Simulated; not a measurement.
# Simulated STM of W(110)-(rectangular two-atom cell)-Br, hollow site, part 3 of 3

Wanted: filled- and empty-state images of W(110)-(rectangular two-atom cell)-Br, hollow site.

Plane-wave DFT, r2SCAN, built-in PAW (the session's first sound run).

So far, work function, upper face (eV): step 2 (relaxation) 4.07; step 3 (band densities for the images) 4.10.

**4. A changed input**

Level of this step: plane-wave DFT, r2SCAN, built-in PAW; Tersoff-Hamann images.

A run with a changed input: it repeats the earlier run that gave the images with kpoints.mp_grid.grid from [14, 20, 1] to [4, 5, 1]; its output block differs too.

File input.yaml:

```yaml
crystal:
  lattice:
    - [4.4689148571, 0.0, 0.0]
    - [0.0, 3.16, 0.0]
    - [0.0, 0.0, 26.1450572121]
  atoms:
    - { symbol: W, position: [0.0, 0.0, 0.3251092522] }
    - { symbol: W, position: [0.5, 0.5, 0.3251092522] }
    - { symbol: W, position: [0.0, 0.5, 0.4105731092] }
    - { symbol: W, position: [0.5, 0.0, 0.4105731092] }
    - { symbol: W, position: [0.0039493207, 0.0, 0.4963294419] }
    - { symbol: W, position: [0.5020598942, 0.5, 0.496994065] }
    - { symbol: W, position: [0.018877878, 0.5, 0.5818878576] }
    - { symbol: W, position: [0.4943585545, 0.0, 0.5789864451] }
    - { symbol: Br, position: [0.8193230765, 0.0, 0.6610958654] }
kpoints:
  mp_grid: { grid: [4, 5, 1] }
hamiltonian:
  xc: r2scan
scf:
  occupations: { method: fermi_dirac, width: 0.05 }
  convergence: { dr2_threshold: 1.0e-09 }
  n_extra_bands: 20
efield:
  axis: 3
  dipole_correction: true
  ramp_position: 0.97
  ramp_width: 0.06
output:
  band_densities: [{ e_range: [-0.7, 0] }, { e_range: [0, 0.7] }]
  write_potential: true
  write_density: true
  volumetric_format: npy
```

Started as:

```console
> dft run input.yaml --threads 4 --pin off --max-ram 6144MiB --backend cpu --events-out ev --progress --plain --runs-dir out
```

Numbers of over 12 decimals in the logs are rounded to 6 here.

The program printed:

```text
[...]
Crystal: 9 atoms, lattice volume = 369.215 Å³
Basis set: ecut = 500 eV, 9309 PW (Γ), exchange–correlation on 144×96×768 points (64 copies of the dense FFT grid, shifted against one another)
Bands: 80, of which v1, the nominal top of the filled ones, is band 60 counted from 1 (59 counted from 0)
Symmetry: 2 space group operations
[...]
k-points: 9 of 20 (time reversal used)
[...]
SCF iter   1: F=—  HF=-85966.997949 eV  |F-HF|=—  |Δ(HF+E_count)|=         —  Δρ=8.72e-3  dr2=3.38e0  dr2_τ=4.21e-1  ethr=1.77e-3  p=0.081 e·Å  D=3.98e-2 V/Å  ΔV_dip=-1.04 eV  dr2_dipole=9.15e-1  V_vac-E_F(+/−)=4.18/5.22 eV  ⟨swp⟩=9.0  Hψ=3524  notcnv=0  defer=27
[...]
SCF iter  16: F=-85967.066129 eV  HF=-85967.066129 eV  |F-HF|=6.98e-10  |Δ(HF+E_count)|=  2.18e-10  Δρ=1.42e-7  dr2=7.83e-10  dr2_τ=8.35e-12  ethr=1.00e-12  p=0.062 e·Å  D=3.03e-2 V/Å  ΔV_dip=-0.79 eV  dr2_dipole=1.62e-12  V_vac-E_F(+/−)=4.09/4.88 eV  ⟨swp⟩=3.0  Hψ=1104  notcnv=0
SCF 1 converged in 16 iterations: F = -85967.066129 eV  dr2 = 7.83e-10
[...]
SCF converged after 16 iterations
[...]
Free energy (F): -85967.066129 eV
[...]
Internal energy: -85967.019821 eV  (E = F + TS)
E sigma→0 (E₀):  -85967.042975 eV
Entropy (-TS):   -0.046308 eV (-5.145 meV/atom)
Fermi energy:    5.591524 eV
Dipole field:    D = 0.030323 V/Å  (p = 0.061872 e·Å, saw-weighted, corrected)
Work function:   Φ+ = 4.0913 eV   Φ− = 4.8841 eV
[...]
--- Band table (eV; the first three rows and the last of 9) ---
  k-point 0: bands = [... 56 lower, 4.8439, 5.4616, 5.9078, 6.2795, 6.3602, 6.8398, 6.8667, 7.1003, ... 16 higher]
  k-point 1: bands = [... 56 lower, 4.5464, 4.9218, 5.3488, 5.7583, 6.1508, 6.5129, 7.0985, 7.3377, ... 16 higher]
  k-point 2: bands = [... 56 lower, 4.0388, 4.5123, 4.7815, 4.9731, 5.2369, 5.9483, 6.3687, 6.6461, ... 16 higher]
  k-point 8: bands = [... 56 lower, 5.4531, 5.6136, 5.6590, 6.7572, 7.3031, 7.4124, 7.5665, 7.6441, ... 16 higher]
--- Band densities, each state counted as filled ---
  window                                       electrons  max residual (eV)  cut levels
  e_range: [-0.7, 0]                            3.700000             3.4e-6           0
  e_range: [0, 0.7]                             3.800000             3.3e-4           0
```

The job ended after 77 s (4 threads of Arm Neoverse N1, shared host; peak memory 1.6 GiB).

```csv
quantity,this run,earlier run,difference
"work function, upper face (eV)",4.091,4.096,-0.0050
"work function, lower face (eV)",4.884,5.025,-0.14
dipole along the normal (e·Å),0.06187,0.07244,-0.011
decay constant at -0.7 V (Å⁻¹),1.215,1.243,-0.027
"corrugation at -0.7 V, setpoint from 3 Å (Å)",0.8552,0.8486,0.0065
decay constant at +0.7 V (Å⁻¹),1.171,1.187,-0.016
"corrugation at +0.7 V, setpoint from 3 Å (Å)",0.8536,0.7191,0.13
```

What moves beyond 0.01 in its unit (for the dipole 0.5 % and 5e-5 e·Å, for corrugations under 0.1 Å a tenth of their size): dipole along the normal (-0.0106 e·Å), work function, lower face (-0.14 eV), corrugation at +0.7 V, setpoint from 3 Å (+0.134 Å), decay constant at -0.7 V (-0.0275 Å⁻¹) and decay constant at +0.7 V (-0.0155 Å⁻¹).

The change shows in the results, which are not taken further.

**5. A changed input**

Another changed input: it repeats the earlier run that gave the images with kpoints.mp_grid.grid from [14, 20, 1] to [7, 10, 1] and basis.ecutwfc to 350 eV; its output block differs too.

input.yaml: that of step 4 with these lines changed.

```diff
@@ -16,3 +16,3 @@
 kpoints:
-  mp_grid: { grid: [4, 5, 1] }
+  mp_grid: { grid: [7, 10, 1] }
 hamiltonian:
@@ -33 +33,3 @@
   volumetric_format: npy
+basis:
+  ecutwfc: "350 eV"
```

The program printed:

```text
Warning: basis.ecutwfc = 350 eV is below the records' recommended 500 eV, and the density's cutoff is lower with it unless basis.ecutrho_ratio is high enough to keep the records' density cutoff: compare with a run at a higher cutoff
[...]
Crystal: 9 atoms, lattice volume = 369.215 Å³
Basis set: ecut = 350 eV, 5479 PW (Γ), exchange–correlation on 120×80×640 points (64 copies of the dense FFT grid, shifted against one another)
Bands: 80, of which v1, the nominal top of the filled ones, is band 60 counted from 1 (59 counted from 0)
Symmetry: 2 space group operations
[...]
k-points: 24 of 70 (time reversal used)
[...]
SCF iter   1: F=—  HF=-85966.956413 eV  |F-HF|=—  |Δ(HF+E_count)|=         —  Δρ=8.03e-3  dr2=2.76e0  dr2_τ=4.45e-1  ethr=1.77e-3  p=0.081 e·Å  D=3.98e-2 V/Å  ΔV_dip=-1.04 eV  dr2_dipole=6.61e-1  V_vac-E_F(+/−)=4.18/5.22 eV  ⟨swp⟩=8.8  Hψ=9244  notcnv=0  defer=76
[...]
SCF iter  16: F=-85967.040205 eV  HF=-85967.040205 eV  |F-HF|=2.47e-10  |Δ(HF+E_count)|=  1.16e-10  Δρ=1.27e-7  dr2=2.51e-10  dr2_τ=7.98e-12  ethr=1.00e-12  p=0.074 e·Å  D=3.64e-2 V/Å  ΔV_dip=-0.95 eV  dr2_dipole=1.02e-12  V_vac-E_F(+/−)=4.09/5.04 eV  ⟨swp⟩=3.8  Hψ=3071  notcnv=0
SCF 1 converged in 16 iterations: F = -85967.040205 eV  dr2 = 2.51e-10
[...]
SCF converged after 16 iterations
[...]
Free energy (F): -85967.040205 eV
[...]
Internal energy: -85966.995331 eV  (E = F + TS)
E sigma→0 (E₀):  -85967.017768 eV
Entropy (-TS):   -0.044874 eV (-4.986 meV/atom)
Fermi energy:    5.548038 eV
Dipole field:    D = 0.036399 V/Å  (p = 0.074268 e·Å, saw-weighted, corrected)
Work function:   Φ+ = 4.0881 eV   Φ− = 5.0398 eV
[...]
--- Band table (eV; the first three rows and the last of 24) ---
  k-point 0: bands = [... 56 lower, 4.8085, 5.4507, 5.8807, 6.2527, 6.3278, 6.8115, 6.8353, 7.0799, ... 16 higher]
  k-point 1: bands = [... 56 lower, 4.9023, 5.3711, 5.6000, 5.7857, 6.6221, 6.8399, 7.0786, 7.2754, ... 16 higher]
  k-point 2: bands = [... 56 lower, 4.5207, 4.8939, 5.3174, 5.7332, 6.1364, 6.4811, 7.0614, 7.3095, ... 16 higher]
  k-point 23: bands = [... 56 lower, 5.8210, 6.1751, 6.2319, 7.1206, 7.3310, 7.4104, 7.5010, 7.9375, ... 16 higher]
--- Band densities, each state counted as filled ---
  window                                       electrons  max residual (eV)  cut levels
  e_range: [-0.7, 0]                            3.600000             3.8e-6           0
  e_range: [0, 0.7]                             4.085714             4.5e-4           0
```

Elapsed: 1.7 min, on 4 threads; peak memory 1.3 GiB; 6 min of CPU time.

```
                                    quantity  this run  earlier run  difference
              work function, upper face (eV)     4.088        4.096     -0.0082
              work function, lower face (eV)     5.040        5.025       0.015
               dipole along the normal (e·Å)   0.07427      0.07244      0.0018
              decay constant at -0.7 V (Å⁻¹)     1.241        1.243     -0.0016
corrugation at -0.7 V, setpoint from 3 Å (Å)    0.7984       0.8486      -0.050
              decay constant at +0.7 V (Å⁻¹)     1.169        1.187      -0.018
corrugation at +0.7 V, setpoint from 3 Å (Å)    0.7247       0.7191      0.0056
```

What moves beyond 0.01 in its unit (for the dipole 0.5 % and 5e-5 e·Å, for corrugations under 0.1 Å a tenth of their size): dipole along the normal (+0.00183 e·Å), corrugation at -0.7 V, setpoint from 3 Å (-0.0503 Å), decay constant at +0.7 V (-0.0177 Å⁻¹) and work function, lower face (+0.0152 eV).

The change shows in the results, which are not taken further.

**6. Results**

```yaml
work_function: 4.10 eV
filled_states_sample_bias_minus_0p2_v_setpoint_the_mean_density_at_3_a: corrugation 0.70 Å, highest over Br
filled_states_sample_bias_minus_0p2_v_setpoint_the_mean_density_at_4p5_a: corrugation 0.32 Å, highest over Br
filled_states_sample_bias_minus_0p7_v_setpoint_the_mean_density_at_3_a: corrugation 0.85 Å, highest over Br
filled_states_sample_bias_minus_0p7_v_setpoint_the_mean_density_at_4p5_a: corrugation 0.45 Å, highest over Br
filled_states_sample_bias_minus_1p5_v_setpoint_the_mean_density_at_3_a: corrugation 0.71 Å, highest over Br
filled_states_sample_bias_minus_1p5_v_setpoint_the_mean_density_at_4p5_a: corrugation 0.38 Å, highest over Br
empty_states_sample_bias_plus_0p2_v_setpoint_the_mean_density_at_3_a: corrugation 0.79 Å, highest over Br
empty_states_sample_bias_plus_0p2_v_setpoint_the_mean_density_at_4p5_a: corrugation 0.42 Å, highest over Br
empty_states_sample_bias_plus_0p7_v_setpoint_the_mean_density_at_3_a: corrugation 0.72 Å, highest over Br
empty_states_sample_bias_plus_0p7_v_setpoint_the_mean_density_at_4p5_a: corrugation 0.34 Å, highest over Br
empty_states_sample_bias_plus_1p5_v_setpoint_the_mean_density_at_3_a: corrugation 0.71 Å, highest over Br
empty_states_sample_bias_plus_1p5_v_setpoint_the_mean_density_at_4p5_a: corrugation 0.30 Å, highest over Br
```

What this shows: The bright spots lie over Br in the filled states and over Br in the empty states, with corrugations from 0.30 to 0.85 Å. Between 3 and 5 Å the density falls as exp(−2κz) with κ from 1.10 to 1.25 Å⁻¹, so the current drops by a factor of 9.0 to 12 per ångström. The Tersoff-Hamann model takes an s-wave tip and leaves out forces between tip and sample. The in-plane cell was held at the value typed in, not relaxed. Spin-orbit coupling is left out, which matters for the bands of elements this heavy.

[Logs are printed without paths, hosts, clocks, repeated set-up lines and the standing remarks that a program may print on its own settings, such as how far it seeks lower states.]

[Hosts, paths, dates, database ids (printed as entryN), source tags and the programs' standing remarks are cut or masked in the printed files.]
